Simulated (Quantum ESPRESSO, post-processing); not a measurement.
# 1T-MgBr2, 1 layer: parallel layout and speed, part 3 of 3

Aim: which layout of ranks, pools and threads brings 1T-MgBr2, 1 layer to self-consistency fastest, and whether the result stays the same.

Quantum ESPRESSO 7.5; plane-wave DFT, PBE, SG15 norm-conserving pseudopotentials.

So far. Step 6 (SCF with pw.x: 2 ranks, 1 pool, 2 threads a rank): Counted from each run's own zero (the valence top), the vacuum level differs from the first run's by +0 meV. Step 7 (Self-consistent run: 1 rank, 1 pool, 4 threads a rank): Counted from each run's own zero (the valence top), the vacuum level differs from the first run's by +3 meV.

**8. Self-consistent run: 2 ranks, 2 pools, 1 thread a rank**

Contents of c6.in:

```
&control
  prefix = 'c6'
  outdir = './out'
  pseudo_dir = './pseudo'
  calculation = 'scf'
  tprnfor = .true.
/
&system
  ibrav = 0
  nat = 3
  ntyp = 2
  ecutwfc = 60
  ecutrho = 240
  occupations = 'smearing'
  smearing = 'fd'
  degauss = 0.004
  assume_isolated = 'esm'
  esm_bc = 'bc1'
/
&electrons
  conv_thr = 1e-07
  mixing_beta = 0.4
  electron_maxstep = 120
  mixing_mode = 'local-TF'
/
ATOMIC_SPECIES
  Br  79.9040  Br_ONCV_PBE-1.2.upf
  Mg  24.3050  Mg_ONCV_PBE-1.2.upf
CELL_PARAMETERS angstrom
  3.88000000000000 0.00000000000000 0.00000000000000
  -1.94000000000000 3.36017856668362 0.00000000000000
  0.00000000000000 0.00000000000000 19.47621236299851
ATOMIC_POSITIONS crystal
  Br  0.666666666667 0.333333333333 -0.063570172599
  Mg  0.000000000000 0.000000000000 0.000000000000
  Br  0.333333333333 0.666666666667 0.063570172599
K_POINTS automatic
  6 6 1 0 0 0
```

Started as:

```console
$ OMP_NUM_THREADS=1 mpirun -n 2 pw.x -nk 2 -in c6.in > c6.out
```

Output:

```text
[banner, memory and clock lines left out]
Program PWSCF v.7.5 starts
[...]
Message from routine setup:
[...]
number of electrons       =        24.00
     number of Kohn-Sham states=           16
     kinetic-energy cutoff     =      60.0000  Ry
     charge density cutoff     =     240.0000  Ry
[...]
number of k points=     7  Fermi-Dirac smearing, width (Ry)=  0.0040
[...]
Dense  grid:   107437 G-vectors     FFT dimensions: (  40,  40, 192)
[...]
negative rho (up, down):  2.714E-04 0.000E+00
     Starting wfcs are random
[...]
negative rho (up, down):  1.063E-05 0.000E+00
[...]
estimated scf accuracy    <       0.04945368 Ry
[...]
negative rho (up, down):  3.213E-05 0.000E+00
[...]
estimated scf accuracy    <       0.03350668 Ry
[...]
negative rho (up, down):  3.545E-06 0.000E+00
[...]
estimated scf accuracy    <       0.00328550 Ry
[...]
negative rho (up, down):  1.648E-06 0.000E+00
[...]
estimated scf accuracy    <       0.00237789 Ry
[...]
negative rho (up, down):  7.116E-04 0.000E+00
[...]
estimated scf accuracy    <       0.00074526 Ry
[...]
negative rho (up, down):  5.814E-04 0.000E+00
[...]
estimated scf accuracy    <       0.00046698 Ry
[...]
negative rho (up, down):  3.864E-04 0.000E+00
[...]
estimated scf accuracy    <       0.00036256 Ry
[...]
negative rho (up, down):  1.799E-04 0.000E+00
[...]
estimated scf accuracy    <       0.00020592 Ry
[...]
negative rho (up, down):  2.761E-04 0.000E+00
[...]
estimated scf accuracy    <       0.00003236 Ry
[...]
negative rho (up, down):  1.768E-04 0.000E+00
[...]
estimated scf accuracy    <       0.00004969 Ry
[...]
negative rho (up, down):  6.625E-05 0.000E+00
[...]
estimated scf accuracy    <       0.00004231 Ry
[...]
negative rho (up, down):  2.201E-05 0.000E+00
[...]
estimated scf accuracy    <       0.00004306 Ry
[...]
negative rho (up, down):  2.584E-05 0.000E+00
[...]
estimated scf accuracy    <       0.00002056 Ry
[...]
negative rho (up, down):  2.906E-05 0.000E+00
[...]
estimated scf accuracy    <       0.00002475 Ry
[...]
negative rho (up, down):  4.735E-05 0.000E+00
[...]
estimated scf accuracy    <       0.00001707 Ry
[...]
negative rho (up, down):  4.967E-05 0.000E+00
[...]
estimated scf accuracy    <       0.00012624 Ry
[...]
negative rho (up, down):  3.498E-05 0.000E+00
[...]
estimated scf accuracy    <       0.00009627 Ry
[...]
negative rho (up, down):  1.259E-04 0.000E+00
[...]
estimated scf accuracy    <       0.00005819 Ry
[...]
negative rho (up, down):  4.518E-05 0.000E+00
[...]
estimated scf accuracy    <       0.00003167 Ry
[...]
negative rho (up, down):  3.813E-05 0.000E+00
[...]
estimated scf accuracy    <       0.00001557 Ry
[...]
negative rho (up, down):  4.432E-06 0.000E+00
[...]
estimated scf accuracy    <       0.00000813 Ry
[...]
negative rho (up, down):  1.578E-06 0.000E+00
[...]
estimated scf accuracy    <       0.00000199 Ry
[...]
the Fermi energy is    -5.4870 ev
!    total energy              =    -162.89344298 Ry
     estimated scf accuracy    <       0.00000007 Ry
     smearing contrib. (-TS)   =      -0.00000000 Ry
     internal energy E=F+TS    =    -162.89344298 Ry
[...]
one-electron contribution =     286.51742007 Ry
     hartree contribution      =    -150.83011246 Ry
     xc contribution           =     -24.53941750 Ry
     ewald contribution        =    -274.04133309 Ry
     convergence has been achieved in  23 iterations
[...]
Total force =     0.103177     Total SCF correction =     0.000776
[...]
```

Elapsed: 72 s, on 2 MPI ranks of Arm Neoverse V2, shared host; peak memory 0.31 GiB.

This step gave:

```
Fermi energy                                                   : -5.487 eV
valence top, on the run's zero                                 : -7.192 eV
conduction bottom, on the run's zero                           : -2.223 eV
vacuum line at the lower end of the cell, over the valence top : 7.192 eV
vacuum line at the upper end of the cell, over the valence top : 7.192 eV
```

The program's own clock; routines nest. Time by routine:

| routine | wall time (s) | calls |
| --- | --- | --- |
| PWSCF | 71.09 | 1 |
| electrons | 70.27 | 1 |
| c_bands | 48.8 | 24 |
| cegterg | 43.93 | 101 |
| h_psi | 36.76 | 1145 |
| vloc_psi | 32.29 | 1145 |
| fftw | 31.67 | 18354 |
| mix_rho | 15.68 | 24 |
| ffts | 9.69 | 2730 |
| sum_band | 3.54 | 24 |
| add_vuspsi | 2.24 | 1145 |
| calbec | 2.16 | 1161 |
| h_psi:calbec | 2.11 | 1145 |
| v_of_rho | 2.05 | 24 |

Counted from each run's own zero (the valence top), the vacuum level differs from the first run's by +1 meV.

**9. SCF with pw.x: 1 rank, 1 pool, 1 thread a rank**

c7.in is the input of step 8 with these lines changed:

```diff
@@ -1,3 +1,3 @@
 &control
-  prefix = 'c6'
+  prefix = 'c7'
   outdir = './out'
```

Started as:

```console
$ OMP_NUM_THREADS=1 pw.x -nk 1 -in c7.in > c7.out
```

Output:

```text
[banner, memory and clock lines left out]
Program PWSCF v.7.5 starts
[...]
Message from routine setup:
[...]
number of electrons       =        24.00
     number of Kohn-Sham states=           16
     kinetic-energy cutoff     =      60.0000  Ry
     charge density cutoff     =     240.0000  Ry
[...]
number of k points=     7  Fermi-Dirac smearing, width (Ry)=  0.0040
[...]
Dense  grid:   107437 G-vectors     FFT dimensions: (  40,  40, 192)
[...]
negative rho (up, down):  2.714E-04 0.000E+00
     Starting wfcs are random
[...]
negative rho (up, down):  4.882E-05 0.000E+00
[...]
estimated scf accuracy    <       0.05060519 Ry
[...]
negative rho (up, down):  2.370E-04 0.000E+00
[...]
estimated scf accuracy    <       0.03300280 Ry
[...]
negative rho (up, down):  8.604E-05 0.000E+00
[...]
estimated scf accuracy    <       0.00264360 Ry
[...]
negative rho (up, down):  2.703E-05 0.000E+00
[...]
estimated scf accuracy    <       0.00251599 Ry
[...]
negative rho (up, down):  4.214E-05 0.000E+00
[...]
estimated scf accuracy    <       0.00097301 Ry
[...]
negative rho (up, down):  3.886E-05 0.000E+00
[...]
estimated scf accuracy    <       0.00009887 Ry
[...]
negative rho (up, down):  4.053E-06 0.000E+00
[...]
estimated scf accuracy    <       0.00018163 Ry
[...]
negative rho (up, down):  7.381E-08 0.000E+00
[...]
estimated scf accuracy    <       0.00009437 Ry
[...]
estimated scf accuracy    <       0.00000134 Ry
[...]
estimated scf accuracy    <       0.00001881 Ry
[...]
negative rho (up, down):  5.079E-08 0.000E+00
[...]
estimated scf accuracy    <       0.00001250 Ry
[...]
negative rho (up, down):  2.384E-07 0.000E+00
[...]
estimated scf accuracy    <       0.00000135 Ry
[...]
negative rho (up, down):  5.106E-06 0.000E+00
[...]
estimated scf accuracy    <       0.00000172 Ry
[...]
negative rho (up, down):  1.610E-06 0.000E+00
[...]
estimated scf accuracy    <       0.00000214 Ry
[...]
the Fermi energy is    -5.4896 ev
!    total energy              =    -162.89344304 Ry
     estimated scf accuracy    <       0.00000006 Ry
     smearing contrib. (-TS)   =      -0.00000000 Ry
     internal energy E=F+TS    =    -162.89344304 Ry
[...]
one-electron contribution =     286.51505590 Ry
     hartree contribution      =    -150.82790876 Ry
     xc contribution           =     -24.53925707 Ry
     ewald contribution        =    -274.04133309 Ry
     convergence has been achieved in  15 iterations
[...]
Total force =     0.103534     Total SCF correction =     0.000232
[...]
```

The job ended after 90 s (1 MPI rank; peak memory 0.2 GiB).

Read from the output:

| Item | Value |
| --- | --- |
| Fermi energy | -5.490 eV |
| valence top, on the run's zero | -7.193 eV |
| conduction bottom, on the run's zero | -2.225 eV |
| vacuum line at the lower end of the cell, over the valence top | 7.193 eV |
| vacuum line at the upper end of the cell, over the valence top | 7.193 eV |

The program's own clock; routines nest. Time by routine:

| routine | wall time (s) | calls |
| --- | --- | --- |
| PWSCF | 89.21 | 1 |
| electrons | 88.08 | 1 |
| c_bands | 72.54 | 16 |
| cegterg | 71.39 | 119 |
| h_psi | 59.09 | 1901 |
| vloc_psi | 51.82 | 1901 |
| fftw | 49.64 | 28528 |
| mix_rho | 10.16 | 16 |
| ffts | 6.25 | 1738 |
| sum_band | 4.04 | 16 |
| add_vuspsi | 3.65 | 1901 |
| calbec | 3.5 | 1929 |
| h_psi:calbec | 3.41 | 1901 |
| v_of_rho | 1.4 | 16 |

Counted from each run's own zero (the valence top), the vacuum level differs from the first run's by +2 meV.

**10. The series side by side**

All levels:

| level | vacuum level over the valence top (eV) | its change from the first (meV) | energy from the first (meV an atom) | SCF iterations | wall time (s) | peak memory (GiB) | CPU time (s) |
| --- | --- | --- | --- | --- | --- | --- | --- |
| 4 ranks, 4 pools, 1 thread a rank | 7.191 | 0 | 0 | 18 | 43.7 | 0.53 | 174.5 |
| 4 ranks, 2 pools, 1 thread a rank | 7.192 | 0.4433 | -2.27e-4 | 17 | 33.71 | 0.38 | 134.6 |
| 4 ranks, 1 pool, 1 thread a rank | 7.185 | -5.747 | 0.001995 | 21 | 33.09 | 0.32 | 132.1 |
| 2 ranks, 2 pools, 2 threads a rank | 7.191 | -0.32 | -4.54e-5 | 32 | 180.2 | 0.31 | 451.9 |
| 2 ranks, 1 pool, 2 threads a rank | 7.191 | 0.305 | 1.36e-4 | 14 | 32.2 | 0.24 | 102.2 |
| 1 rank, 1 pool, 4 threads a rank | 7.194 | 3.38 | -1.81e-4 | 16 | 346.8 | 0.2 | 623.4 |
| 2 ranks, 2 pools, 1 thread a rank | 7.192 | 0.74 | 6.80e-4 | 23 | 71.61 | 0.31 | 143.1 |
| 1 rank, 1 pool, 1 thread a rank | 7.193 | 2.023 | 4.08e-4 | 15 | 89.67 | 0.2 | 89.66 |

**11. By hand**

Efficiency = (t₁ n₁)/(t₂ n₂) an iteration = (89.7/15 × 1) / (33.1/21 × 4) = 0.95.

**12. Results**

| Item | Value |
| --- | --- |
| fastest | 2 ranks, 1 pool, 2 threads a rank: 32 s, 14 iterations |
| slowest that converged | 1 rank, 1 pool, 4 threads a rank: 5.8 min, 16 iterations |
| largest change of the vacuum level | 6 meV |

In words: The fastest choice is 2 ranks, 1 pool, 2 threads a rank: 32 s, 14 iterations. From 1 to 4 cores the time an iteration falls from 6.0 to 1.6 s, a parallel efficiency of 95 % by this measure and of 68 % in wall time; iterations differ in number and cost. On all 4 cores the layouts span 1.6 s (4 ranks, 1 pool, 1 thread a rank) to 22 s an iteration (1 rank, 1 pool, 4 threads a rank), and 0.2 to 0.53 GiB. Some layouts with several threads a rank ran hardly faster than one core, or slower; the cause (binding, or neighbours on the host) was not examined. The vacuum level differs by up to 9 meV between layouts, the slack that the SCF threshold leaves. Iteration counts run from 14 to 32 with the layout alone. The times come from a shared host and are rough. Peak memory is sampled during the run and can miss the peak. The geometry is as built, not relaxed.

[Logs are printed without paths, hosts, clocks, repeated set-up lines and the standing remarks that a program may print on its own settings, such as how far it seeks lower states.]

[Hosts, paths, dates, database ids (printed as entryN), source tags and the programs' standing remarks are cut or masked in the printed files.]

[Maps of the electrostatic potential energy from the unnamed code leave out the sawtooth potential of an applied field or a dipole correction, so their vacuum need not be flat; planar profiles and work functions include it.]
